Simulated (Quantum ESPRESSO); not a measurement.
# AlNi3: valence-band photoemission, part 6 of 20

Aim: the valence spectrum of AlNi3 from He I to hard X-rays, and which orbitals make each feature.

Quantum ESPRESSO 7.5; DFT, PBE, plane waves, ultrasoft GBRV pseudopotentials, scalar-relativistic (the session's first sound run).

So far. Step 4 (Projected DOS and spectra): At the Fermi level the DOS is 3.47 states/eV a cell, and on the broadened curves Ni 3d holds 87 % of the total there. Step 5 (The base run: bands): Of the bands kept, 8 cross the Fermi level on this path, both spins counted.

### 7. With LDA: levels for the DOS

Level of this step: DFT, LDA, plane waves, ultrasoft GBRV pseudopotentials, scalar-relativistic (Quantum ESPRESSO).

The levels for the density of states are solved on the fixed potential, without another SCF cycle.

nscf.in reads:

```
&control
  calculation = 'nscf'
  prefix = 'pes'
  outdir = './tmp'
  pseudo_dir = './pp'
  verbosity = 'high'
/
&system
  ibrav = 0
  nat = 4
  ntyp = 2
  ecutwfc = 40.0
  ecutrho = 200.0
  occupations = 'smearing'
  nbnd = 42
  smearing = 'fd'
  degauss = 0.00367
  nspin = 2
  starting_magnetization(1) = 0.056
/
&electrons
  conv_thr = 2.4e-08
  mixing_beta = 0.3
  electron_maxstep = 120
  diago_full_acc = .true.
/
ATOMIC_SPECIES
Ni 58.6934 ni_lda_v1.4.uspp.F.UPF
Al 26.9815 al_lda_v1.uspp.F.UPF
CELL_PARAMETERS angstrom
 3.523054727 0.000000000 0.000000000
 0.000000000 3.523054727 0.000000000
 0.000000000 0.000000000 3.523054727
ATOMIC_POSITIONS crystal
Ni 0.500000000 0.500000000 0.000000000
Ni 0.500000000 0.000000000 0.500000000
Ni 0.000000000 0.500000000 0.500000000
Al 0.000000000 0.000000000 0.000000000
K_POINTS automatic
16 16 16 0 0 0
```

The run is started by

```bash
OMP_NUM_THREADS=1 mpirun -n 4 pw.x -nk 4 -in nscf.in > nscf.out
```

What it wrote:

```text
[banner, memory and clock lines left out]
Program PWSCF v.7.5 starts

          URL

     Atomic positions and unit cell read from directory:
     ./tmp/pes.save/

     Message from routine setup:
     using ibrav=0 with symmetry is DISCOURAGED, use correct ibrav instead

     G-vector sticks info

     bravais-lattice index     =            0
     lattice parameter (alat)  =       6.6576  a.u.
     unit-cell volume          =     295.0902 (a.u.)^3
     number of atoms/cell      =            4
     number of atomic types    =            2
     number of electrons       =        57.00
     number of Kohn-Sham states=           42
     kinetic-energy cutoff     =      40.0000  Ry
     charge density cutoff     =     200.0000  Ry
     Exchange-correlation= SLA  PZ   NOGX NOGC
                           (   1   1   0   0   0   0   0)

     celldm(1)=   6.657609  celldm(2)=   0.000000  celldm(3)=   0.000000
     celldm(4)=   0.000000  celldm(5)=   0.000000  celldm(6)=   0.000000

     crystal axes: (cart. coord. in units of alat)
               a(1) = (   1.000000   0.000000   0.000000 )
               a(2) = (   0.000000   1.000000   0.000000 )
               a(3) = (   0.000000   0.000000   1.000000 )

     reciprocal axes: (cart. coord. in units 2 pi/alat)
               b(1) = (  1.000000  0.000000  0.000000 )
               b(2) = (  0.000000  1.000000  0.000000 )
               b(3) = (  0.000000  0.000000  1.000000 )

     PseudoPot. # 1 for Ni read from file:
     ./pp/ni_lda_v1.4.uspp.F.UPF
     Pseudo is Ultrasoft + core correction, Zval = 18.0
     Generated by new atomic code, or converted to UPF format
     Using radial grid of  865 points,  6 beta functions with:
                l(1) =   0
                l(2) =   0
                l(3) =   1
                l(4) =   1
                l(5) =   2
                l(6) =   2
     Q(r) pseudized with 10 coefficients,  rinner =    0.980   0.980   0.980
                                                       0.980   0.980

     PseudoPot. # 2 for Al read from file:
     ./pp/al_lda_v1.uspp.F.UPF
     Pseudo is Ultrasoft + core correction, Zval =  3.0
     Generated by new atomic code, or converted to UPF format
     Using radial grid of  893 points,  3 beta functions with:
                l(1) =   0
                l(2) =   1
                l(3) =   2
     Q(r) pseudized with  8 coefficients,  rinner =    0.900   0.900   0.900
                                                       0.900   0.900

     atomic species   valence    mass     pseudopotential
     Ni               18.00    58.69340     Ni( 1.00)
     Al                3.00    26.98150     Al( 1.00)

     Starting magnetic structure
     atomic species   magnetization
     Ni              0.056
     Al              0.000

     48 Sym. Ops., with inversion, found

                                    s                        frac. trans.

      isym =  1     identity

 cryst.   s( 1) = (     1          0          0      )
                  (     0          1          0      )
                  (     0          0          1      )

 cart.    s( 1) = (  1.0000000  0.0000000  0.0000000 )
                  (  0.0000000  1.0000000  0.0000000 )
                  (  0.0000000  0.0000000  1.0000000 )

      isym =  2     180 deg rotation - cart. axis [0,0,1]

 cryst.   s( 2) = (    -1          0          0      )
                  (     0         -1          0      )
                  (     0          0          1      )

 cart.    s( 2) = ( -1.0000000  0.0000000  0.0000000 )
                  (  0.0000000 -1.0000000  0.0000000 )
                  (  0.0000000  0.0000000  1.0000000 )

      isym =  3     180 deg rotation - cart. axis [0,1,0]

 cryst.   s( 3) = (    -1          0          0      )
                  (     0          1          0      )
                  (     0          0         -1      )

 cart.    s( 3) = ( -1.0000000  0.0000000  0.0000000 )
                  (  0.0000000  1.0000000  0.0000000 )
                  (  0.0000000  0.0000000 -1.0000000 )

      isym =  4     180 deg rotation - cart. axis [1,0,0]

 cryst.   s( 4) = (     1          0          0      )
                  (     0         -1          0      )
                  (     0          0         -1      )

 cart.    s( 4) = (  1.0000000  0.0000000  0.0000000 )
                  (  0.0000000 -1.0000000  0.0000000 )
                  (  0.0000000  0.0000000 -1.0000000 )

      isym =  5     180 deg rotation - cart. axis [1,1,0]

 cryst.   s( 5) = (     0          1          0      )
[...]
cart.    s( 5) = (  0.0000000  1.0000000  0.0000000 )
[...]
isym =  6     180 deg rotation - cart. axis [1,-1,0]

 cryst.   s( 6) = (     0         -1          0      )
[...]
cart.    s( 6) = (  0.0000000 -1.0000000  0.0000000 )
[...]
isym =  7      90 deg rotation - cart. axis [0,0,-1]

 cryst.   s( 7) = (     0         -1          0      )
[...]
cart.    s( 7) = (  0.0000000  1.0000000  0.0000000 )
[...]
isym =  8      90 deg rotation - cart. axis [0,0,1]

 cryst.   s( 8) = (     0          1          0      )
[...]
cart.    s( 8) = (  0.0000000 -1.0000000  0.0000000 )
[...]
isym =  9     180 deg rotation - cart. axis [1,0,1]

 cryst.   s( 9) = (     0          0          1      )
[...]
cart.    s( 9) = (  0.0000000  0.0000000  1.0000000 )
[...]
isym = 10     180 deg rotation - cart. axis [-1,0,1]

 cryst.   s(10) = (     0          0         -1      )
[...]
cart.    s(10) = (  0.0000000  0.0000000 -1.0000000 )
[...]
isym = 11      90 deg rotation - cart. axis [0,1,0]

 cryst.   s(11) = (     0          0         -1      )
[...]
cart.    s(11) = (  0.0000000  0.0000000  1.0000000 )
[...]
isym = 12      90 deg rotation - cart. axis [0,-1,0]

 cryst.   s(12) = (     0          0          1      )
[...]
cart.    s(12) = (  0.0000000  0.0000000 -1.0000000 )
[...]
isym = 13     180 deg rotation - cart. axis [0,1,1]

 cryst.   s(13) = (    -1          0          0      )
[...]
cart.    s(13) = ( -1.0000000  0.0000000  0.0000000 )
[...]
isym = 14     180 deg rotation - cart. axis [0,1,-1]

 cryst.   s(14) = (    -1          0          0      )
[...]
cart.    s(14) = ( -1.0000000  0.0000000  0.0000000 )
[...]
isym = 15      90 deg rotation - cart. axis [-1,0,0]

[...]
Computing kpt #:     3  of    83 on this pool

     Computing kpt #:     4  of    83 on this pool

     Computing kpt #:     5  of    83 on this pool

     Computing kpt #:     6  of    83 on this pool

     Computing kpt #:     7  of    83 on this pool

     Computing kpt #:     8  of    83 on this pool

     Computing kpt #:     9  of    83 on this pool

     Computing kpt #:    10  of    83 on this pool

     Computing kpt #:    11  of    83 on this pool

     Computing kpt #:    12  of    83 on this pool

     Computing kpt #:    13  of    83 on this pool

     Computing kpt #:    14  of    83 on this pool

     Computing kpt #:    15  of    83 on this pool

     Computing kpt #:    16  of    83 on this pool

[...]
Computing kpt #:    76  of    83 on this pool

     Computing kpt #:    77  of    83 on this pool

     Computing kpt #:    78  of    83 on this pool

     Computing kpt #:    79  of    83 on this pool

     Computing kpt #:    80  of    83 on this pool

     Computing kpt #:    81  of    83 on this pool

     Computing kpt #:    82  of    83 on this pool

     Computing kpt #:    83  of    83 on this pool

     ethr =  4.21E-11,  avg # of iterations = 21.0

     End of band structure calculation

 ------ SPIN UP ------------

          k = 0.0000 0.0000 0.0000 (  1237 PWs)   bands (ev):

   -86.5087 -86.4737 -86.4737 -47.3939 -47.3939 -47.3939 -47.3193 -47.3193
   -47.3193 -47.2340 -47.2340 -47.2340   5.6032  11.3081  12.0422  12.0422
    12.4216  12.4216  12.4216  14.4250  14.4250  14.4250  15.2696  15.2696
    15.6227  15.8638  15.8638  15.8638  16.6699  16.6699  16.6699  22.5791
    22.5791  23.2871  28.1177  28.1177  28.1177  29.9353  29.9353  29.9353
    30.9840  30.9840

     occupation numbers
     1.0000   1.0000   1.0000   1.0000   1.0000   1.0000   1.0000   1.0000
     1.0000   1.0000   1.0000   1.0000   1.0000   1.0000   1.0000   1.0000
     1.0000   1.0000   1.0000   1.0000   1.0000   1.0000   1.0000   1.0000
     0.9777   0.2595   0.2595   0.2595   0.0000   0.0000   0.0000   0.0000
     0.0000   0.0000   0.0000   0.0000   0.0000   0.0000   0.0000   0.0000
     0.0000   0.0000

          k = 0.0000 0.0000 0.0625 (  1269 PWs)   bands (ev):

   -86.5084 -86.4741 -86.4738 -47.3935 -47.3935 -47.3930 -47.3198 -47.3198
   -47.3197 -47.2356 -47.2347 -47.2347   5.6523  11.3244  12.0125  12.0731
    12.4291  12.4291  12.4327  14.3947  14.3947  14.4108  15.2404  15.2695
    15.6023  15.7096  15.7096  15.8609  16.4612  16.8834  16.8834  22.5748
    22.7533  23.4399  27.9260  27.9260  27.9719  29.4781  29.4781  29.7124
    30.9810  31.7519

     occupation numbers
     1.0000   1.0000   1.0000   1.0000   1.0000   1.0000   1.0000   1.0000
[...]
0.0000   0.0000

          k = 0.0000 0.0000 0.1250 (  1273 PWs)   bands (ev):

[...]
30.9736  32.9724

     occupation numbers
[...]
0.0000   0.0000

          k = 0.0000 0.0000 0.1875 (  1269 PWs)   bands (ev):

[...]
30.9623  34.2316

     occupation numbers
[...]
0.0000   0.0000

          k = 0.0000 0.0000 0.2500 (  1269 PWs)   bands (ev):

[...]
30.9486  35.2317

     occupation numbers
[...]
0.0000   0.0000

          k = 0.0000 0.0000 0.3125 (  1254 PWs)   bands (ev):

[...]
30.9345  35.2610

     occupation numbers
[...]
0.0000   0.0000

          k = 0.0000 0.0000 0.3750 (  1250 PWs)   bands (ev):

[...]
31.1688  34.5354

     occupation numbers
[...]
0.0000   0.0000

          k = 0.0000 0.0000 0.4375 (  1246 PWs)   bands (ev):

[...]
occupation numbers
[...]
k = 0.0000 0.0000-0.5000 (  1238 PWs)   bands (ev):

[...]
occupation numbers
[...]
k = 0.0000 0.0625 0.0625 (  1273 PWs)   bands (ev):

[...]
occupation numbers
[...]
k = 0.0000 0.0625 0.1250 (  1274 PWs)   bands (ev):

[...]
occupation numbers
[...]
k = 0.0000 0.0625 0.1875 (  1273 PWs)   bands (ev):

[...]
occupation numbers
[...]
k = 0.0000 0.0625 0.2500 (  1271 PWs)   bands (ev):

[...]
occupation numbers
[...]
k = 0.0000 0.0625 0.3125 (  1260 PWs)   bands (ev):

[...]
occupation numbers
[...]
k = 0.0000 0.0625 0.3750 (  1260 PWs)   bands (ev):

[...]
occupation numbers
[...]
k = 0.0000 0.0625 0.4375 (  1245 PWs)   bands (ev):

[...]
occupation numbers
[...]
k = 0.0000 0.0625-0.5000 (  1256 PWs)   bands (ev):

[...]
k = 0.0000 0.1250 0.1250 (  1271 PWs)   bands (ev):

[...]
k = 0.0000 0.1250-0.5000 (  1256 PWs)   bands (ev):

[...]
k = 0.0000 0.1875-0.5000 (  1258 PWs)   bands (ev):

[...]
k = 0.0000 0.2500-0.5000 (  1260 PWs)   bands (ev):

[...]
k = 0.0000 0.3125-0.5000 (  1262 PWs)   bands (ev):

[...]
k = 0.0000 0.3750-0.5000 (  1266 PWs)   bands (ev):

[...]
k = 0.0000 0.4375-0.5000 (  1262 PWs)   bands (ev):

[...]
k = 0.0000-0.5000-0.5000 (  1260 PWs)   bands (ev):

[...]
1.0000   1.0000   1.0000   1.0000   1.0000   1.0
[... cut ...]
-47.0382 -47.0016 -46.9982   8.2921   9.0312  12.3435  12.7191
[...]
k = 0.0625 0.1250-0.5000 (  1258 PWs)   bands (ev):

[...]
k = 0.0625 0.1875 0.4375 (  1258 PWs)   bands (ev):

[...]
k = 0.0625 0.1875-0.5000 (  1264 PWs)   bands (ev):

[...]
k = 0.0625 0.2500 0.2500 (  1270 PWs)   bands (ev):

[...]
k = 0.0625 0.2500 0.3125 (  1261 PWs)   bands (ev):

[...]
occupation numbers
[...]
k = 0.0625 0.2500 0.3750 (  1256 PWs)   bands (ev):

[...]
occupation numbers
[...]
k = 0.0625 0.2500 0.4375 (  1263 PWs)   bands (ev):

[...]
occupation numbers
[...]
k = 0.0625 0.2500-0.5000 (  1260 PWs)   bands (ev):

[...]
occupation numbers
[...]
0.0000   0.0000

          k = 0.0625 0.3125 0.3125 (  1265 PWs)   bands (ev):

[...]
32.0713  32.9108

     occupation numbers
[...]
0.0000   0.0000

          k = 0.0625 0.3125 0.3750 (  1266 PWs)   bands (ev):

[...]
31.4132  33.1962

     occupation numbers
[...]
0.0000   0.0000

          k = 0.0625 0.3125 0.4375 (  1259 PWs)   bands (ev):

[...]
32.1843  33.2774

     occupation numbers
[...]
0.0000   0.0000

          k = 0.0625 0.3125-0.5000 (  1260 PWs)   bands (ev):

   -86.2501 -86.2437 -86.2373 -47.1675 -47.1345 -47.1248 -47.1118 -47.0994
   -47.0782 -47.0576 -47.0155 -46.9731   9.1696   9.9977  11.7774  12.6561
    12.7655  13.1884  13.3275  13.4489  13.9337  13.9838  14.5039  14.5794
    14.8428  14.9734  15.0915  15.4116  15.4881  17.7105  17.7589  22.0111
    22.6913  24.5240  26.0185  26.5861  28.0451  28.8744  29.6678  30.4220
    32.4155  33.8704

     occupation numbers
     1.0000   1.0000   1.0000   1.0000   1.0000   1.0000   1.0000   1.0000
     1.0000   1.0000   1.0000   1.0000   1.0000   1.0000   1.0000   1.0000
     1.0000   1.0000   1.0000   1.0000   1.0000   1.0000   1.0000   1.0000
     1.0000   1.0000   1.0000   0.9997   0.9
```

The job ended after 33 s (4 MPI ranks of Arm Neoverse V2, shared host).

[end of part 6 of 20]

[Logs are printed without paths, hosts, clocks, repeated set-up lines and the standing remarks that a program may print on its own settings, such as how far it seeks lower states.]

[Hosts, paths, dates, database ids (printed as entryN), source tags and the programs' standing remarks are cut or masked in the printed files.]

[Maps of the electrostatic potential energy from the unnamed code leave out the sawtooth potential of an applied field or a dipole correction, so their vacuum need not be flat; work functions include it.]

[Peak lists hold at most the 14 tallest peaks of each spectrum; further lines can be left out.]
